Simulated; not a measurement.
## Simulated STM of Ni monolayer on Be(0001), started antiferromagnetic

Wanted: filled- and empty-state images of Ni monolayer on Be(0001), started antiferromagnetic.

Program: an electronic-structure code. Level of theory: plane-wave DFT, PBE, built-in PAW, in the first sound run; inputs show where later runs differ. Results are calculated unless marked as measured.

Most raw output is cut from this account.

### Step 1. Starting point

The cell holds 10 atoms: 8 Be and 2 Ni. Its edges and angles: a = 4.580 Å, b = 2.290 Å, c = 24.177 Å, α = 90.0°, β = 90.0°, γ = 60.0°. Vacuum lies along c.

### Step 2. Relaxation

The structure is relaxed first, because levels and dipoles at a surface follow the positions of the outer atoms.

The input, input.yaml:

```yaml
crystal:
  lattice:
    - [4.58, 0.0, 0.0]
    - [1.145, 1.9831981747, 0.0]
    - [0.0, 0.0, 24.17686]
  atoms:
    - { symbol: Be, position: [0.0, 0.0, 0.3515758457] }
    - { symbol: Be, position: [0.5, 0.0, 0.3515758457] }
    - { symbol: Be, position: [0.33333333, 0.66666667, 0.4257879228] }
    - { symbol: Be, position: [0.83333333, 0.66666667, 0.4257879228] }
    - { symbol: Be, position: [0.0, 0.0, 0.5] }
    - { symbol: Be, position: [0.5, 0.0, 0.5] }
    - { symbol: Be, position: [0.33333333, 0.66666667, 0.5742120772] }
    - { symbol: Be, position: [0.83333333, 0.66666667, 0.5742120772] }
    - { symbol: Ni, position: [0.0, 0.0, 0.6484241543], spin: 3.0 }
    - { symbol: Ni, position: [0.5, 0.0, 0.6484241543], spin: -3.0 }
magnetization:
  spin_polarized: true
kpoints:
  mp_grid: { grid: [7, 14, 1] }
hamiltonian:
  xc: pbe
scf:
  occupations: { method: fermi_dirac, width: 0.1 }
  convergence: { dr2_threshold: 1.0e-08 }
efield:
  axis: 3
  dipole_correction: true
  ramp_position: 0.97
  ramp_width: 0.06
relax:
  f_tol: 0.015
  max_steps: 90
  constraints: [{ sites: [0, 1, 2, 3] }]
output:
  write_potential: true
  write_density: true
  volumetric_format: npy
```

Command:

```sh
> dft run input.yaml --threads 4 --pin off --max-ram 6144MiB --backend cpu --events-out ev --progress --plain --runs-dir out
```

Wall time 63 s (4 threads of Arm Neoverse V1, shared host); peak memory 0.81 GiB; 4.2 min of CPU time.

Step by step:

```csv
step,energy less that of the first step (eV),largest force component (eV/Å)
1,0.0000,0.0569
2,-0.0012,0.0307
3,-0.0015,0.0078
```

The run keeps the 2 symmetry operations that it works with, so distortions that break them were not tested.

The atoms that moved most (Å):

```csv
atom,dx,dy,dz,length
Ni9,0.000,0.000,0.027,0.027
Ni10,0.000,0.000,0.027,0.027
Be8,0.000,0.000,0.020,0.020
Be7,0.000,0.000,0.020,0.020
Be6,0.000,0.000,0.007,0.007
Be5,0.000,0.000,0.007,0.007
```

Numbers from this step:

```yaml
energy_at_zero_smearing: -12419.5927 eV
work_function_upper_face: 4.982 eV
work_function_lower_face: 5.218 eV
dipole_along_the_normal: 0.01182 e·Å
step_between_the_vacuum_levels: -0.2354 eV
```

The relaxation took 3 steps and lowered the energy by 0.0015 eV; the largest force on the free atoms ends at 0.0078 eV/Å.

The work function of the upper face is 4.98 eV.

### Step 3. Band densities for the images

This step: plane-wave DFT, PBE, built-in PAW; Tersoff-Hamann images.

In the Tersoff-Hamann model the current follows the density of the states between the Fermi level and the bias, at the tip's place. That density is a faint tail, so the mesh is dense, empty bands are added and converged tightly, and narrow windows give the spectrum.

The input, input.yaml:

```yaml
crystal:
  lattice:
    - [4.58, 0.0, 0.0]
    - [1.145, 1.9831981747, 0.0]
    - [0.0, 0.0, 24.17686]
  atoms:
    - { symbol: Be, position: [0.0, 0.0, 0.3515758457] }
    - { symbol: Be, position: [0.5, 0.0, 0.3515758457] }
    - { symbol: Be, position: [0.33333333, 0.66666667, 0.4257879228] }
    - { symbol: Be, position: [0.83333333, 0.66666667, 0.4257879228] }
    - { symbol: Be, position: [6.4e-09, -6.4e-09, 0.5002727252] }
    - { symbol: Be, position: [0.499999986, 1.4e-08, 0.5002727305] }
    - { symbol: Be, position: [0.3333332803, 0.6666667197, 0.5750417373] }
    - { symbol: Be, position: [0.8333333757, 0.6666666243, 0.5750417394] }
    - { symbol: Ni, position: [4.0e-10, -4.0e-10, 0.6495568385], spin: 3.0 }
    - { symbol: Ni, position: [0.4999999921, 7.9e-09, 0.6495568346], spin: -3.0 }
magnetization:
  spin_polarized: true
kpoints:
  mp_grid: { grid: [18, 30, 1] }
hamiltonian:
  xc: pbe
scf:
  occupations: { method: fermi_dirac, width: 0.05 }
  convergence: { dr2_threshold: 1.0e-09 }
  n_extra_bands: 22
efield:
  axis: 3
  dipole_correction: true
  ramp_position: 0.97
  ramp_width: 0.06
output:
  band_densities:
    - { e_range: [-0.1, 0] }
    - { e_range: [-0.5, 0] }
    - { e_range: [-1.0, 0] }
    - { e_range: [0, 0.1] }
    - { e_range: [0, 0.5] }
    - { e_range: [0, 1.0] }
    - { e_range: [-2.0, -1.8] }
    - { e_range: [-1.8, -1.6] }
    - { e_range: [-1.6, -1.4] }
    - { e_range: [-1.4, -1.2] }
    - { e_range: [-1.2, -1.0] }
    - { e_range: [-1.0, -0.8] }
    - { e_range: [-0.8, -0.6] }
    - { e_range: [-0.6, -0.4] }
    - { e_range: [-0.4, -0.2] }
    - { e_range: [-0.2, 0.0] }
    - { e_range: [0.0, 0.2] }
    - { e_range: [0.2, 0.4] }
    - { e_range: [0.4, 0.6] }
    - { e_range: [0.6, 0.8] }
    - { e_range: [0.8, 1.0] }
    - { e_range: [1.0, 1.2] }
    - { e_range: [1.2, 1.4] }
    - { e_range: [1.4, 1.6] }
    - { e_range: [1.6, 1.8] }
    - { e_range: [1.8, 2.0] }
  band_residual_tolerance: 0.0001
  dos: { projected: true, e_range: [-5, 4] }
  write_potential: true
  write_density: true
  volumetric_format: npy
```

The job ended after 14 min (4 threads; peak memory 5.4 GiB; 54 min of CPU time).

Numbers from this step:

```
energy at zero smearing        : -12419.5699 eV
work function, upper face      : 4.980 eV
work function, lower face      : 5.257 eV
dipole along the normal        : 0.01388 e·Å
decay constant at -0.1 V       : 1.132 Å⁻¹
decay constant at -0.5 V       : 1.145 Å⁻¹
decay constant at -1 V         : 1.169 Å⁻¹
decay constant at +0.1 V       : 1.122 Å⁻¹
decay constant at +0.5 V       : 1.123 Å⁻¹
decay constant at +1 V         : 1.124 Å⁻¹
step between the vacuum levels : -0.2765 eV
```

Tip height over the top atom over a1 and a2. Constant current at the density 9.621e-05 e/Å^3, sample bias +0.1 V.

Ten even steps from '0' (2.475 Å) to '9' (2.540 Å):
```
9963114899631148
9973113699731136
7863102578631025
6763101367631013
4553100245531002
3442100134421001
1222100112221001
1111111111111111
1111112211111122
2100123321001233
4210134542101345
5310135653101356
7520136775201367
8631136886311368
9852136998521369
9862125898621258
```
Columns: a1 from 0 to 0.938; rows upwards: a2 from 0 to 0.938.

Tip height over the top atom over a1 and a2. Constant current at the density 1.625e-03 e/Å^3, sample bias +1 V, tip polarisation 0.4 along the up spin.

Ten even steps from '0' (2.486 Å) to '9' (2.522 Å):
```
9963125899631258
8863113688631136
7863102578631025
6663101366631013
4553100245531002
3443100134431001
1232100012321000
1121111111211111
1111122211111222
3111133331111333
4211235542112355
6421245664212456
7531246875312468
8641146886411468
9852136998521369
9863135898631358
```
Columns: a1 from 0 to 0.938; rows upwards: a2 from 0 to 0.938.

Tip height over the top atom over a1 and a2. Constant current at the density 1.145e-04 e/Å^3, sample bias -0.1 V.

Values in Å, 16 rows by 16 columns:
```
2.543 2.539 2.520 2.497 2.483 2.488 2.510 2.532 2.543 2.539 2.520 2.497 2.483 2.488 2.510 2.532
2.536 2.536 2.522 2.500 2.483 2.483 2.500 2.522 2.536 2.536 2.522 2.500 2.483 2.483 2.500 2.522
2.527 2.530 2.520 2.501 2.483 2.478 2.491 2.511 2.527 2.530 2.520 2.501 2.483 2.478 2.491 2.511
2.515 2.521 2.515 2.500 2.483 2.475 2.482 2.499 2.515 2.521 2.515 2.500 2.483 2.475 2.482 2.499
2.502 2.510 2.508 2.497 2.483 2.474 2.476 2.488 2.502 2.510 2.508 2.497 2.483 2.474 2.476 2.488
2.490 2.498 2.498 2.492 2.483 2.475 2.474 2.481 2.490 2.498 2.498 2.492 2.483 2.475 2.474 2.481
2.482 2.487 2.489 2.487 2.483 2.479 2.477 2.478 2.482 2.487 2.489 2.487 2.483 2.479 2.477 2.478
2.480 2.480 2.481 2.482 2.483 2.484 2.483 2.481 2.480 2.480 2.481 2.482 2.483 2.484 2.483 2.481
2.483 2.477 2.475 2.478 2.483 2.489 2.492 2.489 2.483 2.477 2.475 2.478 2.483 2.489 2.492 2.489
2.491 2.480 2.473 2.475 2.484 2.495 2.501 2.500 2.491 2.480 2.473 2.475 2.484 2.495 2.501 2.500
2.503 2.488 2.475 2.474 2.484 2.499 2.511 2.512 2.503 2.488 2.475 2.474 2.484 2.499 2.511 2.512
2.516 2.499 2.481 2.475 2.484 2.502 2.518 2.523 2.516 2.499 2.481 2.475 2.484 2.502 2.518 2.523
2.528 2.511 2.490 2.478 2.484 2.503 2.523 2.532 2.528 2.511 2.490 2.478 2.484 2.503 2.523 2.532
2.537 2.522 2.499 2.482 2.484 2.502 2.524 2.538 2.537 2.522 2.499 2.482 2.484 2.502 2.524 2.538
2.543 2.531 2.508 2.488 2.483 2.499 2.522 2.540 2.543 2.531 2.508 2.488 2.483 2.499 2.522 2.540
2.545 2.537 2.516 2.493 2.483 2.494 2.517 2.538 2.545 2.537 2.516 2.493 2.483 2.494 2.517 2.538
```
Columns: a1 from 0 to 0.938; rows upwards: a2 from 0 to 0.938.

Tip height over the top atom over a1 and a2. Constant current at the density 3.724e-04 e/Å^3, sample bias -1 V, tip polarisation 0.4 along the up spin.

Values in Å, 16 rows by 16 columns:
```
2.55 2.54 2.53 2.50 2.48 2.49 2.51 2.54 2.55 2.54 2.53 2.50 2.48 2.49 2.51 2.54
2.54 2.54 2.53 2.51 2.49 2.49 2.51 2.53 2.54 2.54 2.53 2.51 2.49 2.49 2.51 2.53
2.53 2.54 2.53 2.51 2.49 2.49 2.50 2.52 2.53 2.54 2.53 2.51 2.49 2.49 2.50 2.52
2.52 2.52 2.52 2.51 2.49 2.49 2.49 2.51 2.52 2.52 2.52 2.51 2.49 2.49 2.49 2.51
2.50 2.51 2.51 2.50 2.49 2.49 2.49 2.50 2.50 2.51 2.51 2.50 2.49 2.49 2.49 2.50
2.49 2.49 2.49 2.49 2.49 2.49 2.49 2.49 2.49 2.49 2.49 2.49 2.49 2.49 2.49 2.49
2.48 2.48 2.48 2.48 2.48 2.49 2.49 2.49 2.48 2.48 2.48 2.48 2.48 2.49 2.49 2.49
2.48 2.47 2.46 2.47 2.48 2.49 2.49 2.49 2.48 2.47 2.46 2.47 2.48 2.49 2.49 2.49
2.48 2.46 2.45 2.46 2.47 2.49 2.50 2.50 2.48 2.46 2.45 2.46 2.47 2.49 2.50 2.50
2.49 2.47 2.45 2.45 2.47 2.49 2.51 2.51 2.49 2.47 2.45 2.45 2.47 2.49 2.51 2.51
2.50 2.48 2.45 2.45 2.46 2.49 2.52 2.52 2.50 2.48 2.45 2.45 2.46 2.49 2.52 2.52
2.52 2.49 2.46 2.45 2.46 2.49 2.52 2.53 2.52 2.49 2.46 2.45 2.46 2.49 2.52 2.53
2.53 2.51 2.48 2.46 2.46 2.49 2.52 2.54 2.53 2.51 2.48 2.46 2.46 2.49 2.52 2.54
2.54 2.52 2.49 2.47 2.47 2.49 2.52 2.54 2.54 2.52 2.49 2.47 2.47 2.49 2.52 2.54
2.55 2.54 2.51 2.48 2.47 2.49 2.52 2.54 2.55 2.54 2.51 2.48 2.47 2.49 2.52 2.54
2.55 2.54 2.52 2.49 2.48 2.49 2.52 2.54 2.55 2.54 2.52 2.49 2.48 2.49 2.52 2.54
```
Columns: a1 from 0 to 0.938; rows upwards: a2 from 0 to 0.938.

Density over a1 and a2. Constant height 4 Å over the top atom, sample bias -0.5 V, tip polarisation 0.4 along the up spin.

Values in units of 1e-5 e/Å³, 16 rows by 16 columns:
```
1.1 1.1 1.0 1.0 1.0 1.0 1.0 1.1 1.1 1.1 1.0 1.0 1.0 1.0 1.0 1.1
1.1 1.1 1.1 1.0 1.0 1.0 1.0 1.1 1.1 1.1 1.1 1.0 1.0 1.0 1.0 1.1
1.1 1.1 1.0 1.0 1.0 1.0 1.0 1.0 1.1 1.1 1.0 1.0 1.0 1.0 1.0 1.0
1.0 1.1 1.0 1.0 1.0 1.0 1.0 1.0 1.0 1.1 1.0 1.0 1.0 1.0 1.0 1.0
1.0 1.0 1.0 1.0 1.0 1.0 1.0 1.0 1.0 1.0 1.0 1.0 1.0 1.0 1.0 1.0
1.0 1.0 1.0 1.0 1.0 1.0 1.0 1.0 1.0 1.0 1.0 1.0 1.0 1.0 1.0 1.0
1.0 1.0 1.0 1.0 1.0 1.0 1.0 1.0 1.0 1.0 1.0 1.0 1.0 1.0 1.0 1.0
1.0 1.0 1.0 1.0 1.0 1.0 1.0 1.0 1.0 1.0 1.0 1.0 1.0 1.0 1.0 1.0
1.0 1.0 1.0 1.0 1.0 1.0 1.0 1.0 1.0 1.0 1.0 1.0 1.0 1.0 1.0 1.0
1.0 1.0 1.0 1.0 1.0 1.0 1.0 1.0 1.0 1.0 1.0 1.0 1.0 1.0 1.0 1.0
1.0 1.0 1.0 1.0 1.0 1.0 1.0 1.0 1.0 1.0 1.0 1.0 1.0 1.0 1.0 1.0
1.0 1.0 1.0 1.0 1.0 1.0 1.0 1.1 1.0 1.0 1.0 1.0 1.0 1.0 1.0 1.1
1.1 1.0 1.0 1.0 1.0 1.0 1.0 1.1 1.1 1.0 1.0 1.0 1.0 1.0 1.0 1.1
1.1 1.1 1.0 1.0 1.0 1.0 1.1 1.1 1.1 1.1 1.0 1.0 1.0 1.0 1.1 1.1
1.1 1.1 1.0 1.0 1.0 1.0 1.1 1.1 1.1 1.1 1.0 1.0 1.0 1.0 1.1 1.1
1.1 1.1 1.0 1.0 1.0 1.0 1.0 1.1 1.1 1.1 1.0 1.0 1.0 1.0 1.0 1.1
```
Columns: a1 from 0 to 0.938; rows upwards: a2 from 0 to 0.938.

The local density of states 4 A over the top atom by energy, zero at the Fermi level; values in e/(Å³ eV):

```
energy (eV)  mean over the cell  over the first top atom  over the second top atom  over Ni (atom 9)  over Be (atom 7)
      -1.90              3.6e-5                   3.6e-5                    3.6e-5            3.6e-5            3.6e-5
      -1.70              3.9e-5                   3.9e-5                    3.9e-5            3.9e-5            3.9e-5
      -1.50              4.2e-5                   4.2e-5                    4.2e-5            4.2e-5            4.2e-5
      -1.30              3.9e-5                   3.9e-5                    3.9e-5            3.9e-5            3.9e-5
      -1.10              1.6e-6                   1.6e-6                    1.6e-6            1.6e-6            1.7e-6
      -0.90              1.5e-6                   1.5e-6                    1.5e-6            1.5e-6            1.6e-6
      -0.70              1.5e-6                   1.5e-6                    1.5e-6            1.5e-6            1.7e-6
      -0.50              2.6e-6                   2.7e-6                    2.7e-6            2.7e-6            2.7e-6
      -0.30              1.5e-5                   1.5e-5                    1.5e-5            1.5e-5            1.5e-5
      -0.10              3.5e-5                   3.6e-5                    3.6e-5            3.6e-5            3.5e-5
      -0.05              4.2e-5                   4.3e-5                    4.3e-5            4.3e-5            4.2e-5
       0.05              3.7e-5                   3.7e-5                    3.7e-5            3.7e-5            3.7e-5
       0.10              4.3e-5                   4.3e-5                    4.3e-5            4.3e-5            4.3e-5
       0.30              5.9e-5                   6.0e-5                    6.0e-5            6.0e-5            5.9e-5
       0.50              7.2e-5                   7.2e-5                    7.2e-5            7.2e-5            7.2e-5
       0.70              6.6e-5                   6.6e-5                    6.6e-5            6.6e-5            6.6e-5
       0.90              7.7e-5                   7.7e-5                    7.7e-5            7.7e-5            7.6e-5
       1.10              7.3e-5                   7.3e-5                    7.3e-5            7.3e-5            7.3e-5
       1.30              7.6e-5                   7.6e-5                    7.6e-5            7.6e-5            7.6e-5
       1.50              7.1e-5                   7.1e-5                    7.1e-5            7.1e-5            7.0e-5
       1.70              6.5e-5                   6.5e-5                    6.5e-5            6.5e-5            6.5e-5
       1.90              8.3e-5                   8.3e-5                    8.3e-5            8.3e-5            8.3e-5
```

Table of spin polarisation of the vacuum states at 4 A by energy, zero at the Fermi level:

| energy (eV) | mean over the cell | over the first top atom | over the second top atom | over Ni (atom 9) | over Be (atom 7) |
| --- | --- | --- | --- | --- | --- |
| -1.90 | 1.5e-6 | 1.8e-6 | 1.1e-6 | 1.8e-6 | 1.3e-6 |
| -1.70 | -4.7e-6 | -4.8e-6 | -4.6e-6 | -4.8e-6 | -4.6e-6 |
| -1.50 | -1.7e-6 | -1.6e-6 | -2.0e-6 | -1.6e-6 | -1.8e-6 |
| -1.30 | -1.4e-6 | -1.5e-6 | -1.4e-6 | -1.5e-6 | -1.3e-6 |
| -1.10 | 2.2e-8 | -4.8e-7 | 8.2e-7 | -4.8e-7 | -3.5e-8 |
| -0.90 | -2.4e-6 | -4.5e-6 | 1.0e-7 | -4.5e-6 | -1.6e-6 |
| -0.70 | 9.3e-7 | -3.2e-6 | 5.2e-6 | -3.2e-6 | -3.1e-7 |
| -0.50 | 2.8e-7 | 1.5e-6 | -1.0e-6 | 1.5e-6 | -3.1e-8 |
| -0.30 | 9.1e-7 | 7.2e-7 | 8.5e-7 | 7.2e-7 | 7.2e-7 |
| -0.10 | 1.6e-7 | 2.5e-7 | -8.1e-8 | 2.5e-7 | 1.2e-7 |
| -0.05 | 1.1e-7 | 3.1e-7 | -1.8e-7 | 3.1e-7 | 7.2e-8 |
| 0.05 | -8.7e-7 | -7.6e-7 | -1.3e-6 | -7.6e-7 | -9.1e-7 |
| 0.10 | -1.5e-7 | -3.4e-7 | -6.3e-8 | -3.4e-7 | -8.2e-8 |
| 0.30 | 1.8e-6 | 1.4e-6 | 2.7e-6 | 1.4e-6 | 1.9e-6 |
| 0.50 | 4.7e-7 | 1.8e-7 | 9.6e-7 | 1.8e-7 | 5.4e-7 |
| 0.70 | 3.7e-7 | -2.3e-7 | 1.4e-6 | -2.3e-7 | 6.2e-7 |
| 0.90 | 6.3e-7 | -2.7e-7 | 1.9e-6 | -2.7e-7 | 4.7e-7 |
| 1.10 | 4.1e-7 | -1.3e-6 | 1.3e-6 | -1.3e-6 | 8.2e-7 |
| 1.30 | 1.1e-7 | -2.0e-7 | 2.4e-7 | -2.0e-7 | -3.5e-7 |
| 1.50 | 2.8e-7 | -9.8e-7 | 1.4e-6 | -9.8e-7 | 5.7e-7 |
| 1.70 | -7.8e-7 | -3.2e-6 | 8.9e-7 | -3.2e-6 | 2.5e-8 |
| 1.90 | -4.4e-7 | -8.4e-7 | -1.6e-6 | -8.4e-7 | -3.7e-7 |

States from 0 to 0.5 eV. The planar mean of the window's density by height over the top atom:

```csv
height over the top atom (Å),planar mean of the window's density (e/Å³)
1.50,0.00497
1.75,0.00319
2.00,0.00197
2.25,0.00119
2.50,7.2e-4
2.75,4.3e-4
3.00,2.5e-4
3.25,1.5e-4
3.50,8.5e-5
3.75,4.9e-5
4.00,2.8e-5
4.25,1.6e-5
4.50,9.0e-6
4.75,5.0e-6
5.00,2.8e-6
5.25,1.6e-6
5.50,8.8e-7
5.75,4.9e-7
6.00,2.7e-7
6.25,1.5e-7
6.50,8.5e-8
6.75,4.7e-8
```

Projected DOS per atom over height of the atomic layer and energy from the Fermi level. Layers: Be2 Be2 Be2 Be2 Ni2 from below.

Values in states/eV, 22 rows by 5 columns, each cell a mean:
```
0.08 0.14 0.08 0.02 0.02
0.05 0.09 0.09 0.04 0.12
0.14 0.09 0.09 0.09 0.13
0.16 0.06 0.07 0.07 0.11
0.03 0.03 0.05 0.16 0.27
0.01 0.01 0.03 0.10 0.27
0.01 0.01 0.03 0.08 0.30
0.01 0.02 0.04 0.08 0.36
0.04 0.04 0.04 0.07 0.51
0.06 0.06 0.09 0.07 1.21
0.07 0.06 0.09 0.05 1.26
0.08 0.07 0.06 0.06 2.62
0.12 0.09 0.04 0.06 2.59
0.17 0.15 0.06 0.08 2.35
0.16 0.13 0.07 0.04 2.97
0.14 0.06 0.06 0.06 2.50
0.20 0.09 0.09 0.11 1.85
0.21 0.15 0.12 0.05 1.64
0.19 0.12 0.15 0.07 1.71
0.18 0.14 0.12 0.11 1.35
0.17 0.15 0.16 0.14 0.99
0.17 0.15 0.16 0.11 0.63
```
Columns: height of the atomic layer (Å) from 8.5 to 15.7; rows upwards: energy from the Fermi level (eV) from -4.97 to 3.92.

Band density in the ca plane at fractional y = 0.000, with atoms of Be and Ni within 0.2 Å of it.

Ten steps, logarithmic in the rise over the least value, from '0' (0.00 Å⁻³) to '9' (0.38 Å⁻³), each cell a mean:
```
00111011111111111221102587421000000000000000
00111001111111111111100244110000000000000000
00111000110011110111100011000000000000000000
00111000110011111111100122100000000000000000
00111001111001111121101476310000000000000000
00111011111001012221102698521000000000000000
00111011111111111221102588421000000000000000
00111001111111111111100254110000000000000000
00111000110011111111100011000000000000000000
00111000110011111111100122100000000000000000
00111001111001111121101376210000000000000000
00111011111001012221102699521000000000000000
```
Columns run along c (16.0 Å, from fractional 0.28 to 0.94 of the cell), rows up along a (4.6 Å). Atoms in or near the plane, at fractional coordinates: Be at (0.35, 0.00), Be at (0.35, 0.50), Be at (0.50, 0.00), Be at (0.50, 0.50), Ni at (0.65, 0.00), Ni at (0.65, 0.50).

Band density in the ca plane at fractional y = 0.000, with atoms of Be and Ni within 0.2 Å of it.

Ten steps, logarithmic in the rise over the least value, from '0' (0.0 Å⁻³) to '9' (1.7 Å⁻³), each cell a mean:
```
00111111111111011111002587420000000000000000
00111111111111111111000244110000000000000000
00111101110001100111100011000000000000000000
00111101111001111111000122100000000000000000
00111111111111111111001476310000000000000000
00111011111111011211002799521000000000000000
00111111111111011111002588420000000000000000
00111111111111111111000244210000000000000000
00111101110001111111100011000000000000000000
00111101111001111111000122100000000000000000
00111111111111111111001476310000000000000000
00111011111111011211002799521000000000000000
```
Columns run along c (16.0 Å, from fractional 0.28 to 0.94 of the cell), rows up along a (4.6 Å). Atoms in or near the plane, at fractional coordinates: Be at (0.35, 0.00), Be at (0.35, 0.50), Be at (0.50, 0.00), Be at (0.50, 0.50), Ni at (0.65, 0.00), Ni at (0.65, 0.50).

(Part 1 of 2 ends here.)

[Logs are printed without paths, hosts, clocks, repeated set-up lines and the standing remarks that a program may print on its own settings, such as how far it seeks lower states.]

[Hosts, paths, dates, database ids (printed as entryN), source tags and the programs' standing remarks are cut or masked in the printed files.]
